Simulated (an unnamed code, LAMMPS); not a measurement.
# Glassy 75SiO2-25K2O (mol %) (60 atoms) in motion, part 3 of 3

Wanted: a short trajectory of glassy 75SiO2-25K2O (mol %) (60 atoms) with its pair distributions.

unnamed code; Kohn-Sham DFT, revPBE, PAW (set soft_2), plane waves.

The cell: 15 Si, 10 K and 35 O. The quench rate of 50 K/ps far exceeds what a furnace or splat quench reaches. The starting topology of bonds comes from the classical model. Only the Γ point is sampled, in a cell whose shortest periodic width is 10 Å.

So far, density (g/cm³): step 5 (local order late in the run) 2.31.

### 6. Single point at the last frame

The last frame is solved again with fuller output, to read the electronic structure of a thermally displaced geometry.

Contents of input.yaml:

```yaml
crystal:
  lattice:
    - [9.95027, 0.0, 0.0]
    - [0.0, 9.95027, 0.0]
    - [0.0, 0.0, 9.95027]
  atoms:
    - { symbol: Si, position: [0.85475, 0.63746, 0.62134] }
    - { symbol: Si, position: [0.01608, 0.8716, 0.73475] }
    - { symbol: Si, position: [0.34126, 0.26609, 0.42444] }
    - { symbol: Si, position: [0.23492, 0.01384, 0.5781] }
    - { symbol: Si, position: [0.22463, 0.8327, 0.33089] }
    - { symbol: Si, position: [0.82743, 0.90857, 0.97965] }
    - { symbol: Si, position: [0.51509, 0.02234, 0.74561] }
    - { symbol: Si, position: [0.68211, 0.87604, 0.51406] }
    - { symbol: Si, position: [0.41028, 0.90044, 0.01052] }
    - { symbol: Si, position: [0.74132, 0.53752, 0.1764] }
    - { symbol: Si, position: [0.1973, 0.68324, 0.92327] }
    - { symbol: Si, position: [0.51124, 0.77435, 0.26789] }
    - { symbol: Si, position: [0.24871, 0.12028, 0.17743] }
    - { symbol: Si, position: [0.00201, 0.70931, 0.15822] }
    - { symbol: Si, position: [0.69423, 0.62831, 0.88008] }
    - { symbol: K, position: [0.58079, 0.50345, 0.48131] }
    - { symbol: K, position: [0.63367, 0.24861, 0.0231] }
    - { symbol: K, position: [0.62225, 0.11918, 0.30365] }
    - { symbol: K, position: [0.99856, 0.40416, 0.32906] }
    - { symbol: K, position: [0.42821, 0.37483, 0.77292] }
    - { symbol: K, position: [0.7496, 0.22973, 0.60731] }
    - { symbol: K, position: [0.02132, 0.26753, 0.90028] }
    - { symbol: K, position: [0.20384, 0.59502, 0.59219] }
    - { symbol: K, position: [0.35346, 0.50023, 0.14152] }
    - { symbol: K, position: [0.95774, 0.03575, 0.27993] }
    - { symbol: O, position: [0.55821, 0.59114, 0.80683] }
    - { symbol: O, position: [0.34831, 0.73116, 0.29418] }
    - { symbol: O, position: [0.56268, 0.84773, 0.40076] }
    - { symbol: O, position: [0.79107, 0.98937, 0.46447] }
    - { symbol: O, position: [0.73505, 0.38977, 0.23538] }
    - { symbol: O, position: [0.23018, 0.54166, 0.85128] }
    - { symbol: O, position: [0.77834, 0.04984, 0.04418] }
    - { symbol: O, position: [0.60147, 0.6339, 0.2362] }
    - { symbol: O, position: [0.96044, 0.8513, 0.08014] }
    - { symbol: O, position: [0.98433, 0.75561, 0.62069] }
    - { symbol: O, position: [0.59714, 0.91353, 0.65173] }
    - { symbol: O, position: [0.88094, 0.61796, 0.21518] }
    - { symbol: O, position: [0.20457, 0.97106, 0.24934] }
    - { symbol: O, position: [0.23218, 0.14536, 0.48366] }
    - { symbol: O, position: [0.57283, 0.16531, 0.78531] }
    - { symbol: O, position: [0.89719, 0.94408, 0.82931] }
    - { symbol: O, position: [0.36496, 0.20743, 0.25946] }
    - { symbol: O, position: [0.50025, 0.92761, 0.87954] }
    - { symbol: O, position: [0.82593, 0.5935, 0.77824] }
    - { symbol: O, position: [0.88219, 0.50344, 0.54768] }
    - { symbol: O, position: [0.5097, 0.87642, 0.13912] }
    - { symbol: O, position: [0.49515, 0.26335, 0.47773] }
    - { symbol: O, position: [0.35217, 0.02853, 0.69492] }
    - { symbol: O, position: [0.08761, 0.75218, 0.29744] }
    - { symbol: O, position: [0.12228, 0.80976, 0.83958] }
    - { symbol: O, position: [0.72908, 0.77901, 0.94986] }
    - { symbol: O, position: [0.32675, 0.76083, 0.99815] }
    - { symbol: O, position: [0.09146, 0.00348, 0.65998] }
    - { symbol: O, position: [0.73386, 0.72368, 0.54735] }
    - { symbol: O, position: [0.32093, 0.04312, 0.04536] }
    - { symbol: O, position: [0.24466, 0.86426, 0.49169] }
    - { symbol: O, position: [0.71674, 0.52525, 0.00788] }
    - { symbol: O, position: [0.25811, 0.40692, 0.4211] }
    - { symbol: O, position: [0.12441, 0.2087, 0.13546] }
    - { symbol: O, position: [0.10198, 0.63649, 0.05668] }
kpoints:
  mp_grid: { grid: [1, 1, 1] }
hamiltonian:
  xc: revpbe
scf:
  occupations: { method: gaussian, width: 0.05 }
output:
  forces: true
  stress: true
  populations: intrinsic
  dos:
    method: { smearing: { sigma: 0.1 } }
    de: 0.1
    projected: { site_lists: { K: [K], O: [O], Si: [Si] } }
  eigenvalues: true
  write_density: true
  write_potential: true
  volumetric_format: npy
  elf: true
```

On the command line:

```bash
$ dft run input.yaml --threads 4 --pin off --max-ram 8192MiB --backend cpu --events-out ev --progress --plain --runs-dir out
```

Numbers of over 12 decimals in the logs are rounded to 6 here.

What it wrote:

```text
[...]
Crystal: 60 atoms, lattice volume = 985.155 Å³
Basis set: ecut = 420 eV, 19309 PW (Γ), exchange–correlation on 144×144×144 points (8 copies of the dense FFT grid, shifted against one another)
Bands: 240, of which v1, the nominal top of the filled ones, is band 180 counted from 1 (179 counted from 0)
Symmetry: 1 space group operations
[...]
k-points: 1
[...]
SCF iter   1: F=—  HF=-44945.431476 eV  |F-HF|=—  |Δ(HF+E_count)|=         —  Δρ=3.31e-3  dr2=1.22e-1  ethr=1.77e-3  ⟨swp⟩=6.0  Hψ=1126  notcnv=0  defer=46
[...]
SCF iter  10: F=-44945.420247 eV  HF=-44945.420247 eV  |F-HF|=8.01e-9  |Δ(HF+E_count)|=   2.11e-8  Δρ=7.13e-7  dr2=5.20e-9  ethr=2.78e-11  ⟨swp⟩=9.0  Hψ=1528  notcnv=0
SCF 1 converged in 10 iterations: F = -44945.420247 eV  dr2 = 5.20e-9
[...]
SCF converged after 10 iterations
Free energy (F): -44945.420247 eV
[...]
Internal energy: -44945.420247 eV  (E = F + TS)
E sigma→0 (E₀):  -44945.420247 eV
Fermi energy:    5.238508 eV
[...]
--- Forces (eV/Å), atoms counted from 1 ---
  atom   1  Si     0.51978845     1.34217540     0.59042835
  atom   2  Si    -0.44916037     1.20225934     0.14839686
  atom   3  Si     0.13139507     0.39227378    -0.78568710
  atom   4  Si     0.76497368    -1.13797457     1.29961805
  atom   5  Si    -0.18179607     0.63001473     0.35021310
  atom   6  Si     0.56188378     0.69225331     0.25530797
  atom   7  Si    -1.01111130    -0.89004688     0.30504652
  atom   8  Si     1.10935063     1.18714824     0.85310050
  atom   9  Si    -0.55313286     1.88267837    -0.52727731
  atom  10  Si    -2.16235718     0.25395291    -1.19649658
  atom  11  Si    -0.19755292    -0.17751110    -0.44265999
  atom  12  Si     0.26241377    -1.11162708    -1.11474883
  atom  13  Si     0.63212255    -1.41023857    -1.29878378
  atom  14  Si     0.22771056     2.97084027    -0.02908104
[...]
atom  59  O     -0.59670247     0.42253105     0.14412184
  atom  60  O      0.62098525    -1.03748914    -0.49254266
  max |Σ_I F_I| component: 2.74e-5 eV/Å
--- Stress (GPa, compression-positive) ---
        1.425240      -0.312351      -0.030866
       -0.312353      -1.694905      -1.243948
       -0.030867      -1.243948       2.405910
  P = ⅓ Tr σ = 0.7121 GPa (7.121 kbar)
--- Band table (eV) ---
[...]
--- intrinsic populations: 60 sites ---
  site symbol       q [e]
     0     Si      2.3545
     1     Si      2.2848
     2     Si      2.4648
[...]
59      O      6.9252
  spilling = 0.000000 (of n_electrons = 360.000000)
```

It took 18 s on 4 threads of Arm Neoverse N1, shared host; peak memory 1.1 GiB.

The run gave:

```yaml
free_energy: -44945.4202 eV
free_energy_per_atom: -749.0903 eV/atom
scf_cycles: 10
pressure: 0.7121 GPa
r_m_s_force_component: 0.7329 eV/Å
longest_force: 2.98 eV/Å
fermi_energy: 5.239 eV
spacing_of_highest_filled_and_lowest_empty_level: 3.285 eV
```

Neighbours are counted within 2.16 Å (O-Si), 3.43 Å (O-K), the cutoffs taken from the dynamics.

Length of the force by element and coordination:

```csv
element,coordination,atoms,mean length of the force (eV/Å),spread,least,most
K,all,10,0.339,0.121,0.113,0.517
K,1,1,0.278,0,0.278,0.278
K,4,3,0.311,0.0848,0.208,0.416
K,5,1,0.517,0,0.517,0.517
K,6,2,0.313,0.200,0.113,0.513
K,7,3,0.344,0.0391,0.288,0.375
O,all,35,1.08,0.574,0.103,2.36
O,2,9,0.988,0.360,0.285,1.37
O,3,15,1.19,0.631,0.103,2.36
O,4,7,0.910,0.519,0.246,1.89
O,5,4,1.21,0.700,0.425,2.34
Si,all,15,1.56,0.649,0.516,2.98
```

Intrinsic-atomic-orbital charges by element and coordination:

```
element  coordination  atoms  mean charge (e)  spread   least    most
      K           all     10            0.875  0.0097   0.864   0.900
      K             1      1            0.900       0   0.900   0.900
      K             4      3             0.87  0.0031   0.867   0.874
      K             5      1            0.864       0   0.864   0.864
      K             6      2            0.876  0.0026   0.873   0.878
      K             7      3            0.875  0.0056   0.868   0.880
      O           all     35           -0.964  0.0869   -1.12  -0.890
      O             2      9           -0.903  0.0096  -0.922  -0.890
      O             3     15           -0.921  0.0411   -1.07  -0.895
      O             4      7            -1.05  0.0732   -1.12  -0.930
      O             5      4            -1.11  0.0128   -1.12   -1.09
     Si           all     15             1.67   0.052    1.54    1.74
```

States in the cell by windows of 1 eV, zero at the Fermi level; the larger projections on atomic orbitals stand beside the total:

```csv
from (eV),to (eV),total,O p,Si p,K p
-18,-17,5.3,0.1,0.7,0.1
-17,-16,0.0,0.0,0.0,0.0
-16,-15,2.4,0.0,0.0,2.4
-15,-14,22.0,0.1,0.0,21.7
-14,-13,35.6,0.4,0.1,34.9
-13,-12,0.0,0.0,0.0,0.0
-12,-11,5.4,3.5,0.3,0.0
-11,-10,6.7,4.5,0.5,0.0
-10,-9,11.7,8.2,1.4,0.0
-9,-8,12.9,9.7,2.4,0.0
-8,-7,13.5,10.4,2.6,0.0
-7,-6,16.8,13.7,1.7,0.1
-6,-5,31.8,27.3,2.1,0.1
-5,-4,41.1,37.3,1.5,0.1
-4,-3,34.3,32.0,0.9,0.1
-3,-2,31.1,29.2,0.9,0.1
-2,-1,4.7,4.4,0.2,0.0
-1,1,0.0,0.0,0.0,0.0
1,2,2.0,0.0,0.0,0.0
2,3,0.0,0.0,0.0,0.0
3,4,10.6,0.8,0.8,0.1
4,5,21.3,1.7,4.6,0.0
```

Between -26 and -18 eV lie 65 more states.

The stored curve holds about 340 of the 360 electrons; the rest, give or take the few that broadening carries across the Fermi level, lie in deeper levels below its range.

The levels nearest the highest filled one (over half full), pooled over k-points and spins:

| level less the highest filled one (eV) | occupation |
| --- | --- |
| -0.608 | 2 |
| -0.534 | 2 |
| -0.488 | 2 |
| -0.424 | 2 |
| -0.118 | 2 |
| 0 | 2 |
| 3.29 | 0 |
| 4.77 | 0 |
| 4.87 | 0 |
| 5.16 | 0 |
| 5.39 | 0 |
| 5.53 | 0 |

ELF in the bc plane at fractional x = 0.341, with atoms of Si and K and O within 0.2 Å of it. It is the smooth field of the valence electrons, not physical close to the nuclei.

Values, 13 rows by 16 columns, each cell a mean:
```
0.52 0.60 0.36 0.05 0.00 0.00 0.01 0.06 0.16 0.11 0.24 0.72 0.72 0.68 0.25 0.31
0.03 0.04 0.01 0.00 0.07 0.25 0.16 0.09 0.44 0.37 0.11 0.23 0.34 0.15 0.08 0.05
0.51 0.44 0.14 0.01 0.30 0.73 0.68 0.15 0.23 0.31 0.11 0.03 0.01 0.01 0.04 0.26
0.67 0.80 0.46 0.03 0.19 0.62 0.65 0.18 0.03 0.05 0.02 0.00 0.00 0.01 0.29 0.77
0.72 0.71 0.27 0.02 0.02 0.07 0.08 0.02 0.03 0.13 0.09 0.01 0.01 0.02 0.18 0.67
0.41 0.23 0.11 0.10 0.14 0.13 0.13 0.08 0.04 0.21 0.15 0.01 0.18 0.37 0.23 0.24
0.13 0.30 0.40 0.29 0.18 0.37 0.51 0.49 0.14 0.02 0.01 0.02 0.22 0.61 0.60 0.25
0.03 0.13 0.24 0.20 0.19 0.48 0.72 0.69 0.32 0.02 0.23 0.39 0.22 0.21 0.29 0.10
0.04 0.11 0.47 0.73 0.56 0.28 0.42 0.36 0.09 0.10 0.70 0.75 0.71 0.44 0.12 0.08
0.10 0.31 0.76 0.65 0.76 0.23 0.06 0.29 0.36 0.12 0.62 0.74 0.71 0.42 0.09 0.15
0.20 0.29 0.53 0.68 0.59 0.12 0.44 0.83 0.82 0.60 0.14 0.38 0.29 0.07 0.03 0.06
0.71 0.72 0.34 0.13 0.09 0.03 0.56 0.84 0.81 0.66 0.08 0.33 0.40 0.24 0.15 0.48
0.68 0.79 0.57 0.09 0.01 0.00 0.14 0.41 0.41 0.13 0.32 0.80 0.68 0.75 0.30 0.74
```
Columns run along b (10.0 Å), rows up along c (10.0 Å). Atoms in or near the plane, at fractional coordinates: Si at (0.27, 0.42), K at (0.50, 0.14), O at (0.73, 0.29), O at (0.03, 0.69), O at (0.76, 0.00), O at (0.04, 0.05).

Valence density in the bc plane at fractional x = 0.341, with atoms of Si and K and O within 0.2 Å of it. It is the smooth field of the valence electrons, not physical close to the nuclei.

Ten steps, logarithmic in the rise over the least value, from '0' (0.0 e/Å³) to '9' (6.6 e/Å³), each cell a mean:
```
5543100000000001112589864334
2211000000000111112356543222
0000000000111122211222221111
1100000012332222211110000001
3321000024543222110000000012
6653100124553211100000000124
9974200013432100000000000147
9974200001211000000000000147
7763100000000000000000000135
4432110000000000110000001123
2222222111111000110000122222
1222333333222100000000233322
1122343234443210000001233321
0012332124554310000111222210
0011233334444210002344322110
0012355543332110014687632110
1113688642111100025899742111
1124799742111222124798642111
1224688641124665323565421111
2233455421146887521222211111
4443322110147888631111111123
7875311000136887521234332235
8986310000013554212467754346
8985210000001121112589964346
```
Columns run along b (10.0 Å), rows up along c (10.0 Å). Atoms in or near the plane, at fractional coordinates: Si at (0.27, 0.42), K at (0.50, 0.14), O at (0.73, 0.29), O at (0.03, 0.69), O at (0.76, 0.00), O at (0.04, 0.05).

Mean intrinsic-atomic-orbital charges: K +0.88, O -0.96, Si +1.67 e.

Local excerpt of 9 atoms (numbers count through the whole input) about Si14, which bears the longest force; x, y, z are measured from there.

| atom | x | y | z | distance (Å) | bonds | intrinsic-atomic-orbital charge (e) | Fx | Fy | Fz (eV/Å) |
| --- | --- | --- | --- | --- | --- | --- | --- | --- | --- |
| Si14 | 0.00 | 0.00 | 0.00 | 0.00 | 4 | 1.72 | 0.23 | 2.97 | -0.03 |
| O60 | 0.99 | -0.72 | -1.01 | 1.59 | 3 | -0.93 | 0.62 | -1.04 | -0.49 |
| O37 | -1.20 | -0.91 | 0.57 | 1.61 | 3 | -0.90 | -0.43 | -0.17 | -0.13 |
| O34 | -0.41 | 1.41 | -0.78 | 1.66 | 3 | -0.91 | -1.34 | -0.62 | 0.33 |
| O49 | 0.85 | 0.43 | 1.39 | 1.68 | 3 | -0.91 | -1.01 | -1.00 | -0.19 |
| Si11 | 1.94 | -0.26 | -2.34 | 3.05 | 4 | 1.65 | -0.20 | -0.18 | -0.44 |
| Si5 | 2.22 | 1.23 | 1.72 | 3.06 | 4 | 1.72 | -0.18 | 0.63 | 0.35 |
| Si10 | -2.59 | -1.71 | 0.18 | 3.11 | 4 | 1.63 | -2.16 | 0.25 | -1.20 |
| Si6 | -1.74 | 1.98 | -1.78 | 3.18 | 4 | 1.65 | 0.56 | 0.69 | 0.26 |

The column of bonds counts only the pairs O-Si within 2.16 Å, O-K within 3.43 Å; other neighbours, such as metal atoms beside each other in a compound, aren't counted, and periodic images can show an atom twice.

### 7. Results

```
mean temperature, second half                                : 277.3 K
temperature swing, second half                               : 26.08 K
slope of the conserved energy against time, by least squares : -0.2367 meV/atom/ps
free energy per atom                                         : -749.0903 eV/atom
pressure                                                     : 0.7121 GPa
r.m.s. force component                                       : 0.7329 eV/Å
gap (highest filled to lowest empty level)             : 3.285 eV
wall time of the 3 DFT runs                                  : 52 min
```

In words: Over the second half of 590 fs the temperature averages 277 K with swings of 26 K r.m.s. The conserved energy stays within 0.30 meV/atom, peak to peak. The count of bonds goes from 110 in the first frame to 111 in the last, by one set of cutoffs: 6 pairs passed out of them and 7 came within. The run spans 0.59 ps, too short for its means to be equilibrium values. Counting bonds as in the table, 30 % of K atoms have 4 and as many 7, 43 % of O atoms have 3 and all Si atoms have 4 bonded neighbours. 71 % of the oxygens bridge two formers (Si) and 29 % are non-bridging. Between filled and empty levels lie 3.29 eV (at Γ alone); a semilocal functional tends to put such gaps too low. In a disordered cell it changes from sample to sample, and tail or defect levels can set it.

What to keep in mind: The starting topology of bonds comes from the classical model; in DFT 6 of its 110 bonded pairs passed out of the cutoffs and 7 came within them. The stress is far from hydrostatic: its diagonal is 1.4, -1.7, 2.4 GPa, compression counted positive. The pressure of a single frame lacks the kinetic term, about 0.23 GPa here.

[Logs are printed without paths, hosts, clocks, repeated set-up lines and the standing remarks that a program may print on its own settings, such as how far it seeks lower states.]

[Hosts, paths, dates, database ids (printed as entryN), source tags and the programs' standing remarks are cut or masked in the printed files.]
